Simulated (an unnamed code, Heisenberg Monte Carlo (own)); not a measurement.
## From J_ij to an ordering temperature, by hand: free-standing square Cr monolayer, spacing 2.432 A

Given the computed couplings of free-standing square Cr monolayer, spacing 2.432 A, work out by hand what they imply, and check the program's own numbers.

Method: PBE; plane-wave spin-polarised DFT, collinear, PAW, exchange couplings from one run's states; PAW set soft_1, in the unnamed code.

In doubt: couplings from runs with rigid moments are approximate, which bears on exchange couplings and what follows from them.

### Step 1. The structure

The cell holds 2 atoms: 2 Cr. Its edges and angles: a = 4.864 Å, b = 3.439 Å, c = 14.000 Å, α = 90.0°, β = 90.0°, γ = 45.0°. model lattice. Vacuum lies along c.

### Step 2. The couplings

input.yaml reads:

```yaml
crystal:
  lattice:
    - [4.864, 0.0, 0.0]
    - [2.432, 2.432, 0.0]
    - [0.0, 0.0, 14.0]
  atoms:
    - { symbol: Cr, position: [0.0, 0.0, 0.5], spin: 3.0 }
    - { symbol: Cr, position: [0.5, 0.0, 0.5], spin: -3.0 }
magnetization:
  spin_polarized: true
kpoints:
  mp_grid: { grid: [8, 16, 1] }
  band_path:
    path: [[0.0, 0.0, 0.0], [0.5, 0.5, 0.0], [1.0, 0.5, 0.0], [0.0, 0.0, 0.0]]
    npoints: 11
hamiltonian:
  xc: pbe
  pseudopotentials: { kind: paw, paw: { folder: soft_1 } }
scf:
  occupations: { method: fermi_dirac, width: 0.1 }
  lower_state_search: "off"
output:
  write_bands: true
  eigenstates:
    nscf_kmesh: { grid: [12, 24, 1] }
    top_band: c28
    exchange_couplings: { magnetic: [{ species: Cr }] }
checkpoint:
  read: ground.run
```

Launch:

```console
$ dft run input.yaml --threads 4 --pin off --max-ram 8192MiB --backend cpu --events-out ev --progress --plain --runs-dir out
```

Numbers of over 12 decimals in the logs are rounded to 6 here.

The program printed:

```text
[...]
k-point 0 ↑: bands = [... 10 lower, -3.0897, -2.1374, -1.7807, -1.7807, -0.6196, 1.5180, 1.9798, 1.9798, ... 3 higher]
  k-point 1 ↑: bands = [... 10 lower, -3.0330, -2.1036, -1.8140, -1.7826, -0.5645, 1.5097, 1.9721, 1.9853, ... 3 higher]
  k-point 2 ↑: bands = [... 10 lower, -2.8690, -2.0078, -1.9089, -1.8110, -0.3927, 1.4826, 1.8893, 1.9533, ... 3 higher]
  k-point 24 ↓: bands = [... 10 lower, -2.2926, -1.9743, -1.6340, -1.4450, -0.3084, -0.2918, 0.4531, 1.2879, ... 3 higher]
[key lines of the parts left out:]
SCF converged after 3 iterations
Magnetization: -0.0000 μB (14.0000 up, 14.0000 down)
Free energy (F): -6751.522132 eV
Fermi energy:    -0.833949 eV
```

Elapsed: 89 s, on 4 threads of Arm Neoverse V2, shared host; peak memory 1.4 GiB.

This run about the antiferromagnetic state, at constrained moments, gave the couplings below. The convention is E = −Σ J_ij e_i·e_j over ordered pairs of unit vectors, so every pair counts twice and J > 0 favours parallel moments. The Cr atoms that carry the moments see the same couplings, so one of them stands for all; s is +1 for neighbours whose moment is parallel in this state and −1 for opposed ones.

```csv
distance (Å),neighbours z,s,J (meV)
2.43,4,-1,-89.1
3.44,4,+1,-13
4.86,4,+1,9.26
```

Shells beyond 4.86 Å are left out: from this cut on the running sum stays, over the next shells, within 2.5 % of the sum out to 5.4 Å, so closeness to the program's value is partly built in; the exercise shows the formula.

### Step 3. Mean-field temperature

Replace the neighbours of one spin by their thermal mean, ⟨e_j⟩ = s_j m ẑ. Since each pair enters the energy twice, the spin feels E = −h e_z with h = 2 J₀ m and J₀ = Σ z s J. A classical unit vector in this field has m = L(h/k_BT), and the Langevin function starts as L(x) ≈ x/3. A solution with m ≠ 0 first appears where 2 J₀/(3 k_BT) = 1.

| distance (Å) | z × s × J | term (meV) | running J₀ (meV) | 2 J₀/3k_B (K) |
| --- | --- | --- | --- | --- |
| 2.43 | 4 × (-1) × (-89.1) | 356 | 356 | 2757 |
| 3.44 | 4 × (+1) × (-13) | -52 | 304 | 2355 |
| 4.86 | 4 × (+1) × (9.26) | 37.0 | 341 | 2642 |

With k_B = 0.08617 meV/K: T = 2 × 341.4 / (3 × 0.08617) = 2642 K. The program, summing all shells, gives 2663 K.

### Step 4. A check against total energies

The energy of a collinear order is −Σ z s J a spin, with the signs s of that order. Summed by program over every pair out to 5.4 Å, against the free energies of self-consistent runs at a smearing of 0.1 eV (meV a magnetic atom, above «antiferro q=(1/2,1/2,0) +−»; q in fractions of the reciprocal vectors of the smallest cell):

| typed order | from the couplings | self-consistent | largest moment (μB) |
| --- | --- | --- | --- |
| antiferro q=(0,1/2,0) +− | 251 | 328 | 2.84 |
| ferro + | 711 | 714 | 1.24 |

### Step 5. Outcome

```
J₀ from the table                     : 341 meV
mean-field temperature by hand        : 2642 K
mean-field temperature of the program : 2663 K
```

**Reading.** The table gives J₀ = 341 meV and a mean-field temperature of 2642 K, 0.82 % from the program's value. Summed by distance, the neighbours at 2.43 Å support the order most, with 356 meV. The negative terms, 1 of 3, work against the order and lower J₀ by 52 meV together. The couplings miss the energies of the other orders by up to 23 %; leaving out the last 1 Å of pairs moves the sums by up to 1.71 meV.

What this leaves open: Isotropic couplings in fewer than three dimensions give no order above 0 K, so the mean-field number is a scale of the couplings and no transition. Couplings at another state differ pair by pair by 42 % of their summed size (both at rigid moments); this tests the other formula, not the couplings tabled. In sibling runs with other settings (the kind of rotation; 1 of 1 at rigid moments) this order has 2677 K in mean field. This exercise is set only for crystals whose listed pairs give the program's mean-field value within 4 %, so that agreement is no test of the method. Temperatures are for classical spins of fixed length. Left out of this account: 1 Monte Carlo run that failed a check (kept pairs that miss the full mean field or do not join the spins in all directions, a cold end out of equilibrium, or a doubtful anisotropy). The program's own search for lower states was off in the run that this rests on.

[Logs and program files are shortened in this print: banners, set-up blocks, solver, clock and traceback lines can be left out without a mark of their own.]

[Logs are printed without paths, hosts, clocks, repeated set-up lines and the standing remarks that a program may print on its own settings, such as how far it seeks lower states.]

[Hosts, paths, dates, database ids (printed as entryN), source tags and the programs' standing remarks are cut or masked in the printed files.]

[Where a cell is said to come from a database of computed structures, the database is the Materials Project.]
